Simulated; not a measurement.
**Converging the field response of a CaF2 (111) film**

Which settings does the induced dipole of a CaF2 (111) film need, and which can be cut?

Program: an electronic-structure code. Level of theory: plane-wave DFT, PBE, built-in PAW, in the first sound run; inputs show where later runs differ. Results are calculated unless marked as measured.

This is a report of a sequence of runs, with most program output left out.

## 1. The starting structure

The cell holds 9 atoms: 6 F and 3 Ca. Cell: a = 3.861 Å, b = 3.861 Å, c = 25.881 Å, α = 90.0°, β = 90.0°, γ = 120.0°. It derives from CaF2 (fluorite CaF2). Vacuum lies along c.

## 2. Single point, setting first choice

The first choice: the default cutoff of 420 eV, a 12×12×1 mesh, 18 Å of vacuum, 0.1 V/Å and a tight threshold. Each later run changes one input against this one; other functionals and files bring their own cutoffs.

input.yaml reads:

```yaml
crystal:
  lattice:
    - [3.86080303, 0.0, 0.0]
    - [-1.93040151, 3.3435535, 0.0]
    - [0.0, 0.0, 25.8808311744]
  atoms:
    - { symbol: F, position: [0.66666667, 0.33333333, 0.3477477187] }
    - { symbol: Ca, position: [0.33333333, 0.66666667, 0.378198175] }
    - { symbol: F, position: [0.0, 0.0, 0.4086486312] }
    - { symbol: F, position: [0.33333333, 0.66666667, 0.4695495437] }
    - { symbol: Ca, position: [0.0, 0.0, 0.5] }
    - { symbol: F, position: [0.66666667, 0.33333333, 0.5304504563] }
    - { symbol: F, position: [0.0, 0.0, 0.5913513688] }
    - { symbol: Ca, position: [0.66666667, 0.33333333, 0.621801825] }
    - { symbol: F, position: [0.33333333, 0.66666667, 0.6522522813] }
kpoints:
  mp_grid: { grid: [12, 12, 1] }
hamiltonian:
  xc: pbe
scf:
  occupations: { method: fixed }
  convergence: { dr2_threshold: 1.0e-10 }
efield:
  axis: 3
  dipole_correction: true
  ramp_position: 0.97
  ramp_width: 0.06
  amplitude: 0.1
output:
  write_potential: true
  write_density: true
  volumetric_format: npy
```

On the command line:

```
dft run input.yaml --threads 4 --pin off --max-ram 6144MiB --backend cpu --events-out ev --progress --plain --runs-dir out
```

Run time: 3.4 s. Hardware: 4 threads of AMD EPYC 9R45, shared host; peak memory 0.82 GiB; 13 s of CPU time.

This step gave:

- gap on the k-mesh: 6.331 eV
- dipole along the normal: 0.03915 e·Å
- equivalent conductor thickness p/(ε₀AE): 5.488 Å

Running mean over 3.152 Å of the planar mean, with the applied field; the ramp of the sawtooth is left out. Table of electron's electrostatic potential energy less the highest filled level by z:

```csv
z (Å),electron's electrostatic potential energy less the highest filled level (eV)
3.5,7.19
4.0,7.24
4.5,7.29
5.0,7.34
5.5,7.39
6.0,7.43
6.5,7.44
7.0,7.19
7.5,6.10
8.0,4.33
8.5,2.43
9.0,0.723
9.5,-0.238
10.0,-0.388
10.5,-0.382
11.0,-0.375
11.5,-0.371
12.0,-0.362
12.5,-0.346
13.0,-0.326
13.5,-0.302
14.0,-0.273
14.5,-0.237
15.0,-0.196
15.5,-0.162
16.0,-0.115
16.5,0.221
17.0,1.44
17.5,3.31
18.0,5.28
18.5,7.01
19.0,7.98
19.5,8.21
20.0,8.29
20.5,8.34
21.0,8.40
21.5,8.45
22.0,8.50
22.5,8.55
```

The dipole corresponds to a conductor 5.488 Å thick.

## 3. Single point, box 25.9 Å

input.yaml: that of step 2 with these lines changed.

```diff
@@ -28,2 +28,4 @@
   amplitude: 0.1
+basis:
+  ecutwfc: "250 eV"
 output:
```

The job ended after 1.7 s (4 threads; peak memory 0.53 GiB; 6.5 s of CPU time).

The dipole corresponds to a conductor 5.444 Å thick, -0.80 % from the first choice, at 0.50 times its CPU time.

## 4. Single point, box 25.9 Å (run 2)

input.yaml: that of step 3 with these lines changed.

```diff
@@ -29,3 +29,3 @@
 basis:
-  ecutwfc: "250 eV"
+  ecutwfc: "330 eV"
 output:
```

It took 2.3 s on 4 threads; peak memory 0.67 GiB; 8.6 s of CPU time.

The dipole corresponds to a conductor 5.481 Å thick, -0.13 % from the first choice, at 0.67 times its CPU time.

## 5. Single point, box 25.9 Å (run 3)

input.yaml: that of step 4 with these lines changed.

```diff
@@ -29,3 +29,3 @@
 basis:
-  ecutwfc: "330 eV"
+  ecutwfc: "600 eV"
 output:
```

Run time: 5.6 s. Hardware: 4 threads; peak memory 1.2 GiB.

The dipole corresponds to a conductor 5.489 Å thick, +0.02 % from the first choice, at 1.7 times its CPU time.

## 6. Single point, box 25.9 Å (run 4)

input.yaml: that of step 5 with these lines changed.

```diff
@@ -16,3 +16,3 @@
 kpoints:
-  mp_grid: { grid: [12, 12, 1] }
+  mp_grid: { grid: [1, 1, 1] }
 hamiltonian:
@@ -28,4 +28,2 @@
   amplitude: 0.1
-basis:
-  ecutwfc: "600 eV"
 output:
```

Run time: 0.46 s. Hardware: 4 threads; peak memory 0.38 GiB; 1.3 s of CPU time.

The dipole corresponds to a conductor 5.820 Å thick, +6.05 % from the first choice, at 0.10 times its CPU time.

## 7. Single point, box 25.9 Å (run 5)

input.yaml: that of step 6 with these lines changed.

```diff
@@ -16,3 +16,3 @@
 kpoints:
-  mp_grid: { grid: [1, 1, 1] }
+  mp_grid: { grid: [2, 2, 1] }
 hamiltonian:
```

Run time: 0.61 s. Hardware: 4 threads; peak memory 0.5 GiB; 1.9 s of CPU time.

The dipole corresponds to a conductor 5.494 Å thick, +0.10 % from the first choice, at 0.15 times its CPU time.

## 8. Single point, box 25.9 Å (run 6)

input.yaml: that of step 7 with these lines changed.

```diff
@@ -16,3 +16,3 @@
 kpoints:
-  mp_grid: { grid: [2, 2, 1] }
+  mp_grid: { grid: [6, 6, 1] }
 hamiltonian:
```

Run time: 1.5 s. Hardware: 4 threads; peak memory 0.67 GiB; 5.3 s of CPU time.

The dipole corresponds to a conductor 5.488 Å thick, +0.00 % from the first choice, at 0.41 times its CPU time.

## 9. Run, box 25.9 Å

input.yaml: that of step 8 with these lines changed.

```diff
@@ -16,3 +16,3 @@
 kpoints:
-  mp_grid: { grid: [6, 6, 1] }
+  mp_grid: { grid: [24, 24, 1] }
 hamiltonian:
```

Run time: 9.8 s. Hardware: 4 threads; peak memory 1.3 GiB.

The dipole corresponds to a conductor 5.488 Å thick, -0.00 % from the first choice, at 3.0 times its CPU time.

## 10. Single point, box 17.9 Å

The cell differs from the one that the last finished run ended in (c 25.881 → 17.881 Å).

input.yaml, the sections that differ from step 9:

```yaml
crystal:
  lattice:
    - [3.86080303, 0.0, 0.0]
    - [-1.93040151, 3.3435535, 0.0]
    - [0.0, 0.0, 17.8808311744]
  atoms:
    - { symbol: F, position: [0.66666667, 0.33333333, 0.2796290593] }
    - { symbol: Ca, position: [0.33333333, 0.66666667, 0.3237032474] }
    - { symbol: F, position: [0.0, 0.0, 0.3677774356] }
    - { symbol: F, position: [0.33333333, 0.66666667, 0.4559258119] }
    - { symbol: Ca, position: [0.0, 0.0, 0.5] }
    - { symbol: F, position: [0.66666667, 0.33333333, 0.5440741881] }
    - { symbol: F, position: [0.0, 0.0, 0.6322225644] }
    - { symbol: Ca, position: [0.66666667, 0.33333333, 0.6762967526] }
    - { symbol: F, position: [0.33333333, 0.66666667, 0.7203709407] }
kpoints:
  mp_grid: { grid: [12, 12, 1] }
# hamiltonian, scf, efield, output: as in step 9
```

It took 2.1 s on 4 threads; peak memory 0.67 GiB; 8.1 s of CPU time.

The dipole corresponds to a conductor 5.488 Å thick, -0.00 % from the first choice, at 0.62 times its CPU time.

## 11. Run, box 21.9 Å

The cell differs from the one that the last finished run ended in (c 17.881 → 21.881 Å).

input.yaml, the sections that differ from step 10:

```yaml
crystal:
  lattice:
    - [3.86080303, 0.0, 0.0]
    - [-1.93040151, 3.3435535, 0.0]
    - [0.0, 0.0, 21.8808311744]
  atoms:
    - { symbol: F, position: [0.66666667, 0.33333333, 0.319914721] }
    - { symbol: Ca, position: [0.33333333, 0.66666667, 0.3559317768] }
    - { symbol: F, position: [0.0, 0.0, 0.3919488326] }
    - { symbol: F, position: [0.33333333, 0.66666667, 0.4639829442] }
    - { symbol: Ca, position: [0.0, 0.0, 0.5] }
    - { symbol: F, position: [0.66666667, 0.33333333, 0.5360170558] }
    - { symbol: F, position: [0.0, 0.0, 0.6080511674] }
    - { symbol: Ca, position: [0.66666667, 0.33333333, 0.6440682232] }
    - { symbol: F, position: [0.33333333, 0.66666667, 0.680085279] }
# kpoints, hamiltonian, scf, efield, output: as in step 10
```

It took 2.7 s on 4 threads; peak memory 0.75 GiB; 10 s of CPU time.

The dipole corresponds to a conductor 5.489 Å thick, +0.01 % from the first choice, at 0.79 times its CPU time.

## 12. Run, box 33.9 Å

The cell differs from the one that the last finished run ended in (c 21.881 → 33.881 Å).

input.yaml, the sections that differ from step 11:

```yaml
crystal:
  lattice:
    - [3.86080303, 0.0, 0.0]
    - [-1.93040151, 3.3435535, 0.0]
    - [0.0, 0.0, 33.8808311744]
  atoms:
    - { symbol: F, position: [0.66666667, 0.33333333, 0.3836977887] }
    - { symbol: Ca, position: [0.33333333, 0.66666667, 0.4069582309] }
    - { symbol: F, position: [0.0, 0.0, 0.4302186732] }
    - { symbol: F, position: [0.33333333, 0.66666667, 0.4767395577] }
    - { symbol: Ca, position: [0.0, 0.0, 0.5] }
    - { symbol: F, position: [0.66666667, 0.33333333, 0.5232604423] }
    - { symbol: F, position: [0.0, 0.0, 0.5697813268] }
    - { symbol: Ca, position: [0.66666667, 0.33333333, 0.5930417691] }
    - { symbol: F, position: [0.33333333, 0.66666667, 0.6163022113] }
# kpoints, hamiltonian, scf, efield, output: as in step 11
```

Run time: 4.2 s. Hardware: 4 threads; peak memory 0.96 GiB; 16 s of CPU time.

The dipole corresponds to a conductor 5.487 Å thick, -0.01 % from the first choice, at 1.2 times its CPU time.

## 13. Single point, box 25.9 Å (run 7)

input.yaml, the sections that differ from step 12:

```yaml
crystal:
  lattice:
    - [3.86080303, 0.0, 0.0]
    - [-1.93040151, 3.3435535, 0.0]
    - [0.0, 0.0, 25.8808311744]
  atoms:
    - { symbol: F, position: [0.66666667, 0.33333333, 0.3477477187] }
    - { symbol: Ca, position: [0.33333333, 0.66666667, 0.378198175] }
    - { symbol: F, position: [0.0, 0.0, 0.4086486312] }
    - { symbol: F, position: [0.33333333, 0.66666667, 0.4695495437] }
    - { symbol: Ca, position: [0.0, 0.0, 0.5] }
    - { symbol: F, position: [0.66666667, 0.33333333, 0.5304504563] }
    - { symbol: F, position: [0.0, 0.0, 0.5913513688] }
    - { symbol: Ca, position: [0.66666667, 0.33333333, 0.621801825] }
    - { symbol: F, position: [0.33333333, 0.66666667, 0.6522522813] }
efield:
  axis: 3
  dipole_correction: true
  ramp_position: 0.97
  ramp_width: 0.06
  amplitude: 0.005
# kpoints, hamiltonian, scf, output: as in step 12
```

It took 3.1 s on 4 threads; peak memory 0.79 GiB.

The dipole corresponds to a conductor 5.488 Å thick, -0.00 % from the first choice, at 0.91 times its CPU time.

## 14. Single point, box 25.9 Å (run 8)

input.yaml: that of step 13 with these lines changed.

```diff
@@ -27,3 +27,3 @@
   ramp_width: 0.06
-  amplitude: 0.005
+  amplitude: 0.03
 output:
```

It took 3.2 s on 4 threads; peak memory 0.81 GiB; 12 s of CPU time.

The dipole corresponds to a conductor 5.488 Å thick, -0.00 % from the first choice, at 0.93 times its CPU time.

## 15. Run, box 25.9 Å (run 2)

input.yaml: that of step 14 with these lines changed.

```diff
@@ -27,3 +27,3 @@
   ramp_width: 0.06
-  amplitude: 0.03
+  amplitude: 0.3
 output:
```

The job ended after 3.4 s (4 threads; peak memory 0.82 GiB).

The dipole corresponds to a conductor 5.490 Å thick, +0.03 % from the first choice, at 1.0 times its CPU time.

## 16. Single point, box 25.9 Å (run 9)

input.yaml: that of step 15 with these lines changed.

```diff
@@ -21,3 +21,3 @@
   occupations: { method: fixed }
-  convergence: { dr2_threshold: 1.0e-10 }
+  convergence: { dr2_threshold: 0.0001 }
 efield:
@@ -27,3 +27,3 @@
   ramp_width: 0.06
-  amplitude: 0.3
+  amplitude: 0.1
 output:
```

Wall time 2.9 s (4 threads); peak memory 0.81 GiB.

The dipole corresponds to a conductor 5.486 Å thick, -0.05 % from the first choice, at 0.86 times its CPU time.

## 17. Run, box 25.9 Å (run 3)

input.yaml: that of step 16 with these lines changed.

```diff
@@ -21,3 +21,3 @@
   occupations: { method: fixed }
-  convergence: { dr2_threshold: 0.0001 }
+  convergence: { dr2_threshold: 1.0e-06 }
 efield:
```

It took 3 s on 4 threads; peak memory 0.82 GiB.

The dipole corresponds to a conductor 5.488 Å thick, -0.01 % from the first choice, at 0.88 times its CPU time.

## 18. Run, box 25.9 Å (run 4)

input.yaml: that of step 17 with these lines changed.

```diff
@@ -21,3 +21,3 @@
   occupations: { method: fixed }
-  convergence: { dr2_threshold: 1.0e-06 }
+  convergence: { dr2_threshold: 1.0e-08 }
 efield:
```

The job ended after 3.1 s (4 threads; peak memory 0.82 GiB; 12 s of CPU time).

The dipole corresponds to a conductor 5.488 Å thick, -0.00 % from the first choice, at 0.90 times its CPU time.

## 19. Run, box 25.9 Å (run 5)

This step: plane-wave DFT, LDA, built-in PAW.

input.yaml: that of step 18 with these lines changed.

```diff
@@ -18,6 +18,6 @@
 hamiltonian:
-  xc: pbe
+  xc: lda
 scf:
   occupations: { method: fixed }
-  convergence: { dr2_threshold: 1.0e-08 }
+  convergence: { dr2_threshold: 1.0e-10 }
 efield:
```

The job ended after 3.2 s (4 threads; peak memory 0.81 GiB; 12 s of CPU time).

The dipole corresponds to a conductor 5.537 Å thick, +0.89 % from the first choice, at 0.96 times its CPU time.

## 20. Single point, box 25.9 Å (run 10)

This step: plane-wave DFT, r2SCAN, built-in PAW.

input.yaml: that of step 19 with these lines changed.

```diff
@@ -18,3 +18,3 @@
 hamiltonian:
-  xc: lda
+  xc: r2scan
 scf:
```

Elapsed: 6.8 s, on 4 threads; peak memory 1.5 GiB.

The dipole corresponds to a conductor 5.282 Å thick, -3.75 % from the first choice, at 2.0 times its CPU time.

## 21. Single point, box 25.9 Å (run 11)

This step: plane-wave DFT, PBE, norm-conserving.

input.yaml: that of step 20 with these lines changed.

```diff
@@ -18,3 +18,4 @@
 hamiltonian:
-  xc: r2scan
+  xc: pbe
+  pseudopotentials: { kind: nc }
 scf:
```

The job ended after 22 s (4 threads; peak memory 3 GiB; 84 s of CPU time).

The dipole corresponds to a conductor 5.484 Å thick, -0.08 % from the first choice, at 6.5 times its CPU time.

## 22. Single point, box 25.9 Å (run 12)

This step: plane-wave DFT, PBE, JTH PAW.

input.yaml: that of step 21 with these lines changed.

```diff
@@ -19,3 +19,3 @@
   xc: pbe
-  pseudopotentials: { kind: nc }
+  pseudopotentials: { kind: paw, source: jth }
 scf:
```

It took 22 s on 4 threads; peak memory 3.8 GiB; 88 s of CPU time.

The dipole corresponds to a conductor 5.476 Å thick, -0.21 % from the first choice, at 6.8 times its CPU time.

## 23. Side by side

Times are for 4 threads of AMD EPYC 9R45, shared host. The series side by side:

```csv
no.,setting,equivalent conductor thickness p/(ε₀AE) (Å),time,memory (GiB)
1,first choice,5.488,3.4 s,0.82
2,cutoff 250 eV,5.444,1.7 s,0.53
3,cutoff 330 eV,5.481,2.3 s,0.67
4,cutoff 600 eV,5.489,5.6 s,1.2
5,mesh 1x1,5.820,0.46 s,0.38
6,mesh 2x2,5.494,0.61 s,0.50
7,mesh 6x6,5.488,1.5 s,0.67
8,mesh 24x24,5.488,9.8 s,1.3
9,vacuum 10 Å,5.488,2.1 s,0.67
10,vacuum 14 Å,5.489,2.7 s,0.75
11,vacuum 26 Å,5.487,4.2 s,0.96
12,field 0.005 V/Å,5.488,3.1 s,0.79
13,field 0.03 V/Å,5.488,3.2 s,0.81
14,field 0.3 V/Å,5.490,3.4 s,0.82
15,SCF threshold 1e-04 eV,5.486,2.9 s,0.81
16,SCF threshold 1e-06 eV,5.488,3 s,0.82
17,SCF threshold 1e-08 eV,5.488,3.1 s,0.82
18,"LDA, built-in PAW (420 eV)",5.537,3.2 s,0.81
19,"r2SCAN, built-in PAW (500 eV)",5.282,6.8 s,1.5
20,"PBE, norm-conserving (1320 eV)",5.484,22 s,3.0
21,"PBE, JTH PAW (1500 eV)",5.476,22 s,3.8
```

## 24. Outcome

- equivalent conductor thickness, first choice: 5.488 Å
- equivalent conductor thickness, cutoff 600 eV: 5.489 Å
- equivalent conductor thickness, mesh 1x1: 5.820 Å
- equivalent conductor thickness, vacuum 26 Å: 5.487 Å
- equivalent conductor thickness, LDA, built-in PAW (420 eV): 5.537 Å
- equivalent conductor thickness, r2SCAN, built-in PAW (500 eV): 5.282 Å

The first choice gives 5.49 Å. Numerical settings off by more than 1 % against it: mesh 1x1 (+6.0 %). The cheapest single change that stays within 0.5 % is mesh 2x2, at 15 % of the CPU time. Functionals and files move it by +0.9 % (LDA, built-in PAW (420 eV)), -3.8 % (r2SCAN, built-in PAW (500 eV)), -0.1 % (PBE, norm-conserving (1320 eV)) and -0.2 % (PBE, JTH PAW (1500 eV)). The film is symmetric and its atoms are held, so the dipole is the electronic response to the field alone. Times of a few seconds on a shared host rank the settings only roughly. In 1 run of the series (cutoff 250 eV) the program warns that electrons reach the sawtooth's ramp, which makes dipole and work function less sure.

[Logs are printed without paths, hosts, clocks, repeated set-up lines and the standing remarks that a program may print on its own settings, such as how far it seeks lower states.]

[Hosts, paths, dates, database ids (printed as entryN), source tags and the programs' standing remarks are cut or masked in the printed files.]

[Maps of the electrostatic potential energy from the program leave out the sawtooth potential of an applied field or a dipole correction, so their vacuum need not be flat; planar profiles and work functions include it.]
